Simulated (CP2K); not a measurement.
# Core excitations of acetylcyclopropane, part 3 of 3

Where do the core excitations of acetylcyclopropane lie (C K edge), and which settings decide that?

CP2K 2026.2; core excitations of acetylcyclopropane by linear-response TDDFT with core-valence separation.

So far. Step 4 (GW2X correction, C K edge): Against PBEh(45%) in aug-cc-pVDZ, the leading lines move by +6.41 eV (C1, to 291.02), +6.45 eV (C2, to 288.43), +5.62 eV (C4, to 291.50) and +5.88 eV (C5, to 289.23). Step 5 (Another functional, C K edge): Against PBEh(45%) in aug-cc-pVDZ, the leading lines move by +1.85 eV (C1, to 286.46), +1.97 eV (C2, to 283.95) and +2.08 eV (C4, to 287.96); the strength of C1's goes from 0.0223 to 0.0211.

### Step 7. Scalar relativity, C K edge

Level of this step: core excitations by linear-response TDDFT with core-valence separation, all-electron GAPW, PBEh(45%) (CP2K).

Changed: relativity from none to ZORA.

run.inp

```
&GLOBAL
  PROJECT mol
  RUN_TYPE ENERGY
  PRINT_LEVEL LOW
  PREFERRED_DIAG_LIBRARY SCALAPACK
&END GLOBAL
&FORCE_EVAL
  &DFT
    BASIS_SET_FILE_NAME EMSL_BASIS_SETS
    POTENTIAL_FILE_NAME POTENTIAL
    AUTO_BASIS RI_XAS MEDIUM
    CHARGE 0
    &MGRID
      CUTOFF 300
      REL_CUTOFF 50
      NGRIDS 5
    &END MGRID
    &QS
      METHOD GAPW
    &END QS
    &POISSON
      PERIODIC NONE
      PSOLVER WAVELET
    &END POISSON
    &SCF
      SCF_GUESS ATOMIC
      EPS_SCF 1.0E-07
      MAX_SCF 60
    &END SCF
    &RELATIVISTIC
      METHOD ZORA
      ZORA_TYPE MP
      TRANSFORMATION ATOM
    &END RELATIVISTIC
    &XC
      &XC_FUNCTIONAL
        &HYB_GGA_XC_PBEH
          _BETA 0.45
        &END HYB_GGA_XC_PBEH
      &END XC_FUNCTIONAL
      &HF
        FRACTION 0.45
        &MEMORY
          MAX_MEMORY 4800
        &END MEMORY
      &END HF
    &END XC
    &XAS_TDP
      &DONOR_STATES
        DEFINE_EXCITED BY_INDEX
        ATOM_LIST 1 2 4 5
        STATE_TYPES 1s 1s 1s 1s
        N_SEARCH 6
        LOCALIZE
      &END DONOR_STATES
      TAMM_DANCOFF T
      N_EXCITED 30
      GRID C 150 200
      &KERNEL
        RI_REGION 3
        &XC_FUNCTIONAL
          &HYB_GGA_XC_PBEH
            _BETA 0.45
          &END HYB_GGA_XC_PBEH
        &END XC_FUNCTIONAL
        &EXACT_EXCHANGE
          FRACTION 0.45
        &END EXACT_EXCHANGE
      &END KERNEL
    &END XAS_TDP
    &LOCALIZE
    &END LOCALIZE
  &END DFT
  &SUBSYS
    &CELL
      ABC 14 14 14
      PERIODIC NONE
    &END CELL
    &TOPOLOGY
      &CENTER_COORDINATES
      &END CENTER_COORDINATES
    &END TOPOLOGY
    &COORD
      C     2.170660    0.057291   -0.198691
      C     0.816966   -0.364734    0.334170
      O     0.707735   -1.193918    1.237619
      C    -0.376647    0.277236   -0.288601
      C    -1.579499    0.541708    0.616950
      C    -1.653003   -0.556202   -0.389214
      H     2.234726   -0.148542   -1.277797
      H     2.967223   -0.476996    0.329024
      H     2.304683    1.142575   -0.074977
      H    -0.187158    0.996444   -1.084428
      H    -1.442932    0.255867    1.658790
      H    -2.134666    1.460948    0.438792
      H    -1.567098   -1.577238   -0.020790
      H    -2.260988   -0.414437   -1.280846
    &END COORD
    &KIND C
      BASIS_SET aug-cc-pVDZ
      POTENTIAL ALL
    &END KIND
    &KIND O
      BASIS_SET aug-cc-pVDZ
      POTENTIAL ALL
    &END KIND
    &KIND H
      BASIS_SET aug-cc-pVDZ
      POTENTIAL ALL
    &END KIND
  &END SUBSYS
&END FORCE_EVAL
```

Launch:

```console
$ OMP_NUM_THREADS=2 cp2k.psmp -i run.inp -o run.out
```

Numbers of over 12 decimals in the logs are rounded to 6 here.

The program printed:

```text
 [... SCF ...]
 Total energy:                                              -270.464202
 [...]
  # Start of calculations for donor state of type 1s for atom   2 of kind C
    The following localized MO(s) have been associated with the donor state(s)
    based on the overlap with the components of a minimal STO basis:
                                             Spin   MO index     overlap(sum)
                                                1          2          0.98312
[...]
Mulliken population analysis retricted to the associated MO(s) yields:
                                                  Spin  MO index     charge
                                                     1         4      0.986
    Calculations done:
    First singlet XAS excitation energy (eV):                283.641507
  !===========================================================================!
  !     End of TDDFPT driven X-rays absorption spectroscopy calculations      !
  !===========================================================================!
 ENERGY| Total FORCE_EVAL ( QS ) energy [hartree]           -270.464202
```

Elapsed: 2 min, on 2 threads of Arm Neoverse V1, shared host; peak memory 2.6 GiB; 3.5 min of CPU time.

Against PBEh(45%) in aug-cc-pVDZ, the leading lines move by +0.29 eV (C1, to 284.90), +0.31 eV (C2, to 282.29), +0.28 eV (C4, to 286.16) and +0.29 eV (C5, to 283.64).

### Step 8. Another input, C K edge

In this try the input is made faulty on purpose, to show what that does.

run.inp

```
&GLOBAL
  PROJECT mol
  RUN_TYPE ENERGY
  PRINT_LEVEL LOW
  PREFERRED_DIAG_LIBRARY SCALAPACK
&END GLOBAL
&FORCE_EVAL
  &DFT
    BASIS_SET_FILE_NAME EMSL_BASIS_SETS
    POTENTIAL_FILE_NAME POTENTIAL
    AUTO_BASIS RI_XAS MEDIUM
    CHARGE 0
    &MGRID
      CUTOFF 300
      REL_CUTOFF 50
      NGRIDS 5
    &END MGRID
    &QS
      METHOD GAPW
    &END QS
    &POISSON
      PERIODIC NONE
      PSOLVER WAVELET
    &END POISSON
    &SCF
      SCF_GUESS RESTART
      EPS_SCF 1.0E-07
      MAX_SCF 60
    &END SCF
    &XC
      &XC_FUNCTIONAL
        &HYB_GGA_XC_PBEH
          _BETA 0.45
        &END HYB_GGA_XC_PBEH
      &END XC_FUNCTIONAL
      &HF
        FRACTION 0.45
        &MEMORY
          MAX_MEMORY 4800
        &END MEMORY
      &END HF
    &END XC
    &XAS_TDP
      &DONOR_STATES
        DEFINE_EXCITED BY_INDEX
        ATOM_LIST 1 2 4 5
        STATE_TYPES 1s 1s 1s 1s
        N_SEARCH 6
      &END DONOR_STATES
      TAMM_DANCOFF T
      N_EXCITED 30
      GRID C 150 200
      &KERNEL
        RI_REGION 3
        &XC_FUNCTIONAL
          &HYB_GGA_XC_PBEH
            _BETA 0.45
          &END HYB_GGA_XC_PBEH
        &END XC_FUNCTIONAL
        &EXACT_EXCHANGE
          FRACTION 0.45
        &END EXACT_EXCHANGE
      &END KERNEL
    &END XAS_TDP
  &END DFT
  &SUBSYS
    &CELL
      ABC 14 14 14
      PERIODIC NONE
    &END CELL
    &TOPOLOGY
      &CENTER_COORDINATES
      &END CENTER_COORDINATES
    &END TOPOLOGY
    &COORD
      C     2.170660    0.057291   -0.198691
      C     0.816966   -0.364734    0.334170
      O     0.707735   -1.193918    1.237619
      C    -0.376647    0.277236   -0.288601
      C    -1.579499    0.541708    0.616950
      C    -1.653003   -0.556202   -0.389214
      H     2.234726   -0.148542   -1.277797
      H     2.967223   -0.476996    0.329024
      H     2.304683    1.142575   -0.074977
      H    -0.187158    0.996444   -1.084428
      H    -1.442932    0.255867    1.658790
      H    -2.134666    1.460948    0.438792
      H    -1.567098   -1.577238   -0.020790
      H    -2.260988   -0.414437   -1.280846
    &END COORD
    &KIND C
      BASIS_SET aug-cc-pVDZ
      POTENTIAL ALL
    &END KIND
    &KIND O
      BASIS_SET aug-cc-pVDZ
      POTENTIAL ALL
    &END KIND
    &KIND H
      BASIS_SET aug-cc-pVDZ
      POTENTIAL ALL
    &END KIND
  &END SUBSYS
&END FORCE_EVAL
```

The program printed:

```text
 [... SCF ...]
 Total energy:                                              -270.288936
 [...]
  # Start of calculations for donor state of type 1s for atom   2 of kind C
    The following canonical MO(s) have been associated with the donor state(s)
    based on the overlap with the components of a minimal STO basis:
                                             Spin   MO index     overlap(sum)
                                                1          2          0.99169
[...]
Mulliken population analysis retricted to the associated MO(s) yields:
                                                  Spin  MO index     charge
                                                     1         4      0.609
    Calculations done:
    First singlet XAS excitation energy (eV):                284.769394
  !===========================================================================!
  !     End of TDDFPT driven X-rays absorption spectroscopy calculations      !
  !===========================================================================!
 ENERGY| Total FORCE_EVAL ( QS ) energy [hartree]           -270.288936
```

Elapsed: 44 s, on 2 threads; peak memory 2.5 GiB; 81 s of CPU time.

The input has a fault: the core orbitals of equivalent atoms are not localised. Against PBEh(45%) in aug-cc-pVDZ, the leading lines move by 0.00 eV (C1, to 284.61), 0.00 eV (C2, to 281.98) and +0.02 eV (C4, to 285.90). For C5 the rule picks another line of the list in the two runs, so no shift is given.

The donor orbital has only 61 % of its charge on the excited atom.

| atom | energy (eV) | states | strength, one atom |
| --- | --- | --- | --- |
| C1 (bonded to C and 3 H) | 283.85 | 1 | 0.0069 |
|  | 284.61 | 1 | 0.0223 |
|  | 284.81 | 1 | 0.0160 |
|  | 285.27 | 1 | 0.0074 |
| C2 (bonded to 2 C and O) | 281.98 | 1 | 0.0712 |
|  | 288.25 | 1 | 0.0046 |
|  | 288.36 | 1 | 0.0023 |
|  | 289.10 | 1 | 0.0051 |
| C4 (bonded to 3 C and H) | 284.28 | 1 | 0.0127 |
|  | 285.31 | 1 | 0.0018 |
|  | 285.45 | 1 | 0.0047 |
|  | 285.90 | 1 | 0.0412 |
| C5 (bonded to 2 C and 2 H), 2 alike | 285.29 | 1 | 0.0024 |
|  | 286.02 | 1 | 0.0032 |
|  | 286.73 | 1 | 0.0018 |
|  | 287.62 | 1 | 0.0101 |

### Step 9. The C K edge level by level

| level | exact exchange (%) | C1 (eV) | C2 (eV) | C4 (eV) | C5 (eV) |
| --- | --- | --- | --- | --- | --- |
| PBEh(45%) | 45 | 284.61* | 281.98 | 285.88* | 283.35 |
| BHandHLYP | 50 | 286.46* | 283.95 | 287.96* | 285.84* |
| PBEh(45%) + GW2X | 45 | 291.02* | 288.43 | 291.50* | 289.23 |

Leading lines; a star marks one with a weaker line over the strength cut below it.

### Step 10. Outcome

```yaml
c_1s_ionisation_energy_pbeh_45_gw2x: C1 292.43, C2 294.92, C4 292.02 and C5 292.14 eV
c_k_edge_leading_lines_pbeh_45_gw2x: C1 291.02 eV, C2 288.43 eV, C4 291.50 eV and C5 289.23 eV
```

**Reading.** ZORA raises the C K line by 0.29 eV in this basis. At PBEh(45%) + GW2X the leading lines run from C2 (bonded to 2 C and O) to C4 (bonded to 3 C and H) over 3.07 eV. Lines are vertical, at one geometry, with no vibrational structure. GW2X ionisation energies and lines can be off by 1 to 2 eV either way, and a good line position may hide errors that cancel. These values hold no scalar relativity, about 0.1 eV for C 1s. Rydberg lines, and the discretised continuum above threshold, depend on the basis and the box.

[Banner, clock and machine lines of the logs are left out without a mark of their own.]

[Logs are printed without paths, hosts, clocks, repeated set-up lines and the standing remarks that a program may print on its own settings, such as how far it seeks lower states.]

[Hosts, paths, dates, database ids (printed as entryN), source tags and the programs' standing remarks are cut or masked in the printed files.]
